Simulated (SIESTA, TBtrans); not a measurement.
# Transport through 5 layers of LiF(001) between Fe(100) leads (relaxed at zero bias, lead layers held), part 3 of 5

A study of how the conductance of 5 layers of LiF(001) between Fe(100) leads (relaxed at zero bias, lead layers held) changes with the level of theory. The current runs along the third cell vector; the first and last atoms are layers of the leads.

SIESTA 5.4.2 and TBtrans 5.4.2; PBE, numerical atomic orbitals (DZP), PseudoDojo norm-conserving files converted to PSML; other levels are named step by step (the session's first sound run).

So far. Step 2 (Relaxation with the leads held): The path lists 3 of the run's 4 geometries; the energy of the last one is missing from the table. From the first geometry to the last the energy changes by -0.0714 eV. Step 3 (The electrode): SIESTA lists orbital radii in bohr. The longest on the lead's atoms, 6.58 bohr, is 3.48 Å, so two such orbitals overlap up to 6.96 Å; the nearest atoms of layers two apart are 10.11 Å apart.

## Step 4: Self-consistent junction, 0 V, case PBE, DZP, periodic

This step: PBE, numerical atomic orbitals (DZP), PseudoDojo norm-conserving files converted to PSML; periodic run of the junction (SIESTA 5.4.2).

System of this step: 5 layers of LiF(001) between Fe(100) leads as built, then relaxed. The cell holds 27 atoms: 17 Fe, 5 F and 5 Li. Cell: a = 2.830 Å, b = 2.830 Å, c = 35.160 Å, α = 90.0°, β = 90.0°, γ = 90.0°. Regions: left electrode layer, 6 atoms (6 Fe); scattering region, 15 atoms (5 Fe, 5 F and 5 Li); right electrode layer, 6 atoms (6 Fe). The structure's axis is c.

The junction runs as a periodic cell, and its Hamiltonian is saved for the transmission.

DEV.fdf reads:

```
SystemLabel DEV
NumberOfAtoms 27
NumberOfSpecies 3
%block ChemicalSpeciesLabel
  1 26 Fe
  2 9 F
  3 3 Li
%endblock ChemicalSpeciesLabel
LatticeConstant 1.0 Ang
%block LatticeVectors
  2.830000 0.000000 0.000000
  0.000000 2.830000 0.000000
  0.000000 0.000000 35.160000
%endblock LatticeVectors
AtomicCoordinatesFormat Ang
%block AtomicCoordinatesAndAtomicSpecies
  0.000000 0.000000 0.707500 1
  1.415000 1.415000 2.122500 1
  0.000000 0.000000 3.537500 1
  1.415000 1.415000 4.952500 1
  0.000000 0.000000 6.367500 1
  1.415000 1.415000 7.782500 1
  0.000000 0.000000 9.213000 1
  1.415000 1.415000 10.565920 1
  1.415000 1.415000 12.849189 2
  0.000000 0.000000 12.794621 3
  0.000000 0.000000 14.843875 2
  1.415000 1.415000 14.846830 3
  1.415000 1.415000 16.872545 2
  0.000000 0.000000 16.872330 3
  0.000000 0.000000 18.901052 2
  1.415000 1.415000 18.898127 3
  1.415000 1.415000 20.895632 2
  0.000000 0.000000 20.950319 3
  1.415000 1.415000 23.179793 1
  0.000000 0.000000 24.532409 1
  1.415000 1.415000 25.974038 1
  0.000000 0.000000 27.377500 1
  1.415000 1.415000 28.792500 1
  0.000000 0.000000 30.207500 1
  1.415000 1.415000 31.622500 1
  0.000000 0.000000 33.037500 1
  1.415000 1.415000 34.452500 1
%endblock AtomicCoordinatesAndAtomicSpecies
%block DM.InitSpin
  1 2.50
  2 2.50
  3 2.50
  4 2.50
  5 2.50
  6 2.50
  7 2.50
  8 2.50
  19 2.50
  20 2.50
  21 2.50
  22 2.50
  23 2.50
  24 2.50
  25 2.50
  26 2.50
  27 2.50
%endblock DM.InitSpin
XC.Functional GGA
XC.Authors PBE
PAO.BasisSize DZP
PAO.EnergyShift 0.01 Ry
PAO.SplitNorm 0.15
Mesh.Cutoff 300 Ry
ElectronicTemperature 300 K
Spin polarized
MaxSCFIterations 200
SCF.MustConverge true
SCF.DM.Tolerance 0.0001
SCF.H.Tolerance 0.001 eV
SCF.Mixer.Method Pulay
SCF.Mixer.Weight 0.05
SCF.Mixer.History 10
WriteMullikenPop 1
PAO.Polarization.NonPerturbative true
%block kgrid.MonkhorstPack
  10 0 0 0.0
  0 10 0 0.0
  0 0 2 0.0
%endblock kgrid.MonkhorstPack
%block TS.Elecs
  Left
  Right
%endblock TS.Elecs
%block TS.Elec.Left
  HS ELEC.TSHS
  DM-init bulk
  chemical-potential Left
  semi-inf-direction -A3
  electrode-position 1
  bulk true
  Eta 0.0001 eV
  Out-of-core false
  tbt.Out-of-core false
%endblock TS.Elec.Left
%block TS.Elec.Right
  HS ELEC.TSHS
  DM-init bulk
  chemical-potential Right
  semi-inf-direction +A3
  electrode-position end -1
  bulk true
  Eta 0.0001 eV
  Out-of-core false
  tbt.Out-of-core false
%endblock TS.Elec.Right
%block TS.ChemPots
  Left
  Right
%endblock TS.ChemPots
%block TS.ChemPot.Left
  mu V/2
  contour.eq
    begin
      C-Left
      T-Left
    end
%endblock TS.ChemPot.Left
%block TS.Contour.C-Left
  part circle
  from -110.0 eV + V/2 to -10 kT + V/2
  points 40
  method g-legendre
%endblock TS.Contour.C-Left
%block TS.Contour.T-Left
  part tail
  from prev to inf
  points 10
  method g-fermi
%endblock TS.Contour.T-Left
%block TS.ChemPot.Right
  mu -V/2
  contour.eq
    begin
      C-Right
      T-Right
    end
%endblock TS.ChemPot.Right
%block TS.Contour.C-Right
  part circle
  from -110.0 eV - V/2 to -10 kT - V/2
  points 40
  method g-legendre
%endblock TS.Contour.C-Right
%block TS.Contour.T-Right
  part tail
  from prev to inf
  points 10
  method g-fermi
%endblock TS.Contour.T-Right
TS.Elecs.Neglect.Principal true
TS.Contours.Eq.Pole 2.5 eV
%block TS.Contours.nEq
  neq
%endblock TS.Contours.nEq
%block TS.Contour.nEq.neq
  part line
  from -|V|/2 - 5 kT to |V|/2 + 5 kT
  delta 0.02 eV
  method mid-rule
%endblock TS.Contour.nEq.neq
Diag.ParallelOverK true
SaveElectrostaticPotential true
DM.UseSaveDM true
SolutionMethod diagon
TS.HS.Save true
```

On the command line:

```sh
$ OMP_NUM_THREADS=1 mpirun -n 4 siesta DEV.fdf > periodic.scf0.out
```

Output:

```text
[set-up: chosen lines alone; mixer, timer, moment and ruler lines and repeats of a warning are left out throughout]
                           *  WELCOME TO SIESTA  *
reinit: Reading from file DEV.fdf
reinit: System Label: DEV
Semicore shell(s) with  8 electrons included in the valence for Fe
Semicore shell(s) with  2 electrons included in the valence for Li
# WARNING: This information might be incomplete!
siesta: System type = bulk
initatomlists: Number of atoms, orbitals, and projectors:     27   418   411
redata: Spin configuration                          = collinear
redata: Mesh Cutoff                                 =   300.0000 Ry
redata: Max. number of SCF Iter                     =      200
Total number of electrons:   322.000000
siesta: k-grid: Number of k-points = 116
Attempting to read DM from file... Failed...
InitMesh: MESH = 30 x 30 x 384 = 345600
InitMesh: Mesh cutoff (required, used) =   300.000   310.579 Ry
[...]
iscf     Eharris(eV)        E_KS(eV)     FreeEng(eV)     dDmax    Ef(eV) dHmax(eV)
   scf:    1   -61714.429679   -62136.054576   -62136.103502  0.501812 -2.359301 99.054397
   scf:    2   -14382.530378   -46955.878031   -46955.912565  0.953166 -4.086018**********
   scf:    3   -45123.945217   -60149.560128   -60149.609261  0.953235 -3.037872488.880975
   scf:    4   -62314.888410   -61936.480782   -61936.523829  0.573525 -3.413963139.943082
   scf:    5   -62231.106193   -62244.746112   -62244.791090  0.411403 -3.904258 69.958810
   scf:    6   -62265.371344   -62282.628824   -62282.677886  0.107171 -3.921071 24.111536
   scf:    7   -62275.502797   -62287.008291   -62287.057071  0.125448 -4.210576 23.177524
   scf:    8   -62295.628474   -62297.451489   -62297.504573  0.108990 -4.373803 10.637304
   scf:    9   -62308.515490   -62306.192363   -62306.242955  0.076315 -5.046955 11.383262
   scf:   10   -62312.556419   -62310.457849   -62310.507542  0.049875 -5.442328  9.210406
   scf:   11   -62311.471445   -62311.097999   -62311.147662  0.015289 -5.455785  6.142779
   scf:   12   -62308.441640   -62310.094662   -62310.140681  0.035470 -5.294813  9.961589
   scf:   13   -62312.116853   -62311.641993   -62311.689927  0.021554 -5.300965  2.439962
   scf:   14   -62311.708674   -62311.696065   -62311.744573  0.007615 -5.306592  0.448321
   scf:   15   -62311.666255   -62311.691904   -62311.739850  0.005025 -5.312338  1.295881
   scf:   16   -62311.720007   -62311.706849   -62311.754682  0.001300 -5.308920  1.029472
   scf:   17   -62311.716755   -62311.712434   -62311.760338  0.001291 -5.308771  0.929365
   scf:   18   -62311.796457   -62311.755538   -62311.802903  0.006040 -5.308962  0.839955
   scf:   19   -62311.885483   -62311.818999   -62311.864829  0.015554 -5.298363  0.698342
   scf:   20   -62311.843946   -62311.831467   -62311.876942  0.004112 -5.295081  0.540199
   scf:   21   -62311.844234   -62311.837817   -62311.882824  0.002960 -5.295617  0.627970
   scf:   22   -62311.856112   -62311.848530   -62311.893086  0.003822 -5.292209  0.147802
   scf:   23   -62311.854337   -62311.851440   -62311.895438  0.002504 -5.292443  0.115344
   scf:   24   -62311.851597   -62311.851562   -62311.895473  0.000271 -5.292120  0.158734
   scf:   25   -62311.853153   -62311.852367   -62311.896065  0.000669 -5.291233  0.110672
   scf:   26   -62311.854287   -62311.853320   -62311.896624  0.000978 -5.288937  0.095877
   scf:   27   -62311.854025   -62311.853700   -62311.896907  0.000521 -5.287285  0.059316
   scf:   28   -62311.853863   -62311.853784   -62311.896954  0.000261 -5.287188  0.052919
   scf:   29   -62311.853899   -62311.853846   -62311.896998  0.000066 -5.287170  0.038792
   scf:   30   -62311.854199   -62311.854025   -62311.897099  0.000406 -5.286887  0.032234
   scf:   31   -62311.853944   -62311.853988   -62311.897082  0.000099 -5.286992  0.039324
   scf:   32   -62311.854664   -62311.854322   -62311.897232  0.000654 -5.286754  0.027579
   scf:   33   -62311.854578   -62311.854449   -62311.897282  0.000223 -5.286482  0.020789
   scf:   34   -62311.854801   -62311.854625   -62311.897348  0.000456 -5.286561  0.013750
   scf:   35   -62311.854858   -62311.854740   -62311.897376  0.000270 -5.286323  0.012642
   scf:   36   -62311.854800   -62311.854772   -62311.897393  0.000140 -5.286480  0.009328
   scf:   37   -62311.854934   -62311.854853   -62311.897418  0.000248 -5.286317  0.014704
   scf:   38   -62311.855031   -62311.854943   -62311.897433  0.000184 -5.286131  0.011243
   scf:   39   -62311.855089   -62311.855015   -62311.897448  0.000189 -5.285948  0.005640
   scf:   40   -62311.855119   -62311.855067   -62311.897462  0.000211 -5.285826  0.005365
   scf:   41   -62311.855160   -62311.855114   -62311.897470  0.000144 -5.285851  0.005088
   scf:   42   -62311.855239   -62311.855176   -62311.897481  0.000241 -5.285906  0.003357
   scf:   43   -62311.855210   -62311.855193   -62311.897484  0.000089 -5.285899  0.002718
   scf:   44   -62311.855226   -62311.855210   -62311.897486  0.000073 -5.285918  0.002672
   scf:   45   -62311.855305   -62311.855257   -62311.897491  0.000207 -5.285882  0.002930
   scf:   46   -62311.855286   -62311.855272   -62311.897493  0.000090 -5.285848  0.002766
   scf:   47   -62311.855268   -62311.855270   -62311.897494  0.000054 -5.285878  0.002218
   scf:   48   -62311.855276   -62311.855273   -62311.897494  0.000059 -5.285882  0.002012
   scf:   49   -62311.855312   -62311.855293   -62311.897496  0.000084 -5.285907  0.001573
   scf:   50   -62311.855324   -62311.855308   -62311.897497  0.000062 -5.285878  0.000891
SCF Convergence by DM+H criterion
max |DM_out - DM_in|         :     0.0000619663
max |H_out - H_in|      (eV) :     0.0008908808
SCF cycle converged after 50 iterations
[...]
siesta: E_KS(eV) =           -62311.8553
[...]
Max    0.245545    constrained
[...]
siesta: Final energy (eV):
siesta:  Band Struct. =  -11264.893536
siesta:       Kinetic =   29609.101515
siesta:       Hartree =   99761.760314
siesta:         Edftu =       0.000000
siesta:       Eso     =       0.000000
siesta:    Ext. field =       0.000000
siesta:         Exch. =   -8724.917134
siesta:         Corr. =    -500.074838
siesta:     Bulk bias =       0.000000
siesta:   Exch.-corr. =   -9224.991973
siesta:  Ion-electron = -230979.857587
siesta:       Ion-ion =   48522.132421
siesta:       Ekinion =       0.000000
siesta: D3 dispersion =       0.000000
siesta:         Total =  -62311.855308
siesta:         Fermi =      -5.285878
siesta: Atomic forces (eV/Ang):
siesta:      1   -0.000000    0.000000   -0.069138
siesta:      2    0.000000    0.000000    0.043541
siesta:      3   -0.000000   -0.000000   -0.046069
siesta:      4    0.000000   -0.000000    0.019393
siesta:      5   -0.000000   -0.000000   -0.196175
siesta:      6   -0.000000   -0.000000   -0.245545
siesta:      7   -0.000000   -0.000000    0.122870
siesta:      8   -0.000000   -0.000000   -0.057050
siesta:      9   -0.000000    0.000000   -0.018059
siesta:     10    0.000000   -0.000000    0.001882
siesta:     11   -0.000000   -0.000000    0.010475
siesta:     12    0.000000   -0.000000    0.064274
siesta:     13    0.000000    0.000000   -0.005173
siesta:     14    0.000000    0.000000    0.001630
siesta:     15   -0.000000   -0.000000   -0.013318
siesta:     16   -0.000000    0.000000   -0.065207
siesta:     17    0.000000    0.000000    0.004861
siesta:     18    0.000000    0.000000   -0.004092
siesta:     19    0.000000    0.000000    0.086529
siesta:     20   -0.000000   -0.000000   -0.113681
siesta:     21   -0.000000    0.000000    0.077182
siesta:     22    0.000000    0.000000    0.238870
siesta:     23   -0.000000   -0.000000    0.037241
siesta:     24    0.000000    0.000000    0.038550
siesta:     25   -0.000000    0.000000    0.010370
siesta:     26    0.000000    0.000000    0.006290
siesta:     27   -0.000000   -0.000000    0.023384
siesta: ----------------------------------------
siesta:    Tot   -0.000000   -0.000000   -0.046164
[...]
WARNING: BASIS_ENTHALPY and BASIS_HARRIS_ENTHALPY files are deprecated. They will be removed in future releases.
[...]
Mulliken Atomic Populations:
Atom #   charge [q] valence [e]      Sz [e]  Species
     1    -0.000220   16.000220    2.220325  Fe
     2    -0.000626   16.000626    2.227366  Fe
     3    -0.001269   16.001269    2.246546  Fe
     4    -0.000008   16.000008    2.256634  Fe
     5    -0.003722   16.003722    2.295544  Fe
     6     0.021982   15.978018    2.442514  Fe
     7    -0.185893   16.185893    2.364592  Fe
     8     0.338696   15.661304    3.074468  Fe
     9    -0.340549    7.340549    0.024327  F
    10     0.156065    2.843935   -0.046769  Li
    11    -0.397351    7.397351    0.000397  F
    12     0.419185    2.580815    0.005567  Li
    13    -0.399437    7.399437    0.000001  F
    14     0.387162    2.612838    0.002216  Li
    15    -0.397274    7.397274    0.000401  F
    16     0.419116    2.580884    0.005610  Li
    17    -0.340738    7.340738    0.024455  F
    18     0.156598    2.843402   -0.046349  Li
    19     0.338003   15.661997    3.074378  Fe
    20    -0.184647   16.184647    2.370528  Fe
    21     0.022967   15.977033    2.440248  Fe
    22    -0.007427   16.007427    2.280201  Fe
    23     0.001953   15.998047    2.258755  Fe
    24    -0.001777   16.001777    2.246893  Fe
    25    -0.000064   16.000064    2.228341  Fe
    26    -0.000401   16.000401    2.220472  Fe
    27    -0.000324   16.000324    2.195204  Fe
-------------------------------------------
 Total    -0.000000               40.412866
[...]
Job completed
Job completed
```

The job ended after 12 min (4 MPI ranks of Arm Neoverse V2, shared host; peak memory 1.2 GiB).

This step gave:

```yaml
free_energy: -62311.8975 eV
fermi_energy: -5.286 eV
orbitals: 418
```

Mulliken moment by element, in μB:

| element | atoms | mean | spread (r.m.s.) | least | largest |
| --- | --- | --- | --- | --- | --- |
| Fe | 17 | 2.38 | 0.26 | 2.19 | 3.08 |
| F | 5 | 0.01 | 0.01 | 0.00 | 0.03 |
| Li | 5 | -0.02 | 0.02 | -0.05 | 0.01 |

The atoms farthest from the mean of their element:

| atom | x, y, z (Å) | Mulliken moment (μB) |
| --- | --- | --- |
| Fe8 | 1.42, 1.42, 10.57 | 3.08 |
| Fe19 | 1.41, 1.42, 23.18 | 3.07 |
| Fe27 | 1.42, 1.42, 34.45 | 2.19 |
| Fe1 | 0.00, 0.00, 0.71 | 2.22 |
| Fe26 | 0.00, 0.00, 33.04 | 2.22 |
| Fe2 | 1.42, 1.42, 2.12 | 2.23 |
| Fe25 | 1.42, 1.42, 31.62 | 2.23 |
| Fe3 | 0.00, 0.00, 3.54 | 2.25 |

This run is periodic; the leads' self-energies come in only at the next step.

(Part 3 of 5 ends here.)

[Logs are printed without paths, hosts, clocks, repeated set-up lines and the standing remarks that a program may print on its own settings, such as how far it seeks lower states.]

[Hosts, paths, dates, database ids (printed as entryN), source tags and the programs' standing remarks are cut or masked in the printed files.]

[The hand estimate by Mott's formula is printed only where it lies within 25 % of the full integral.]
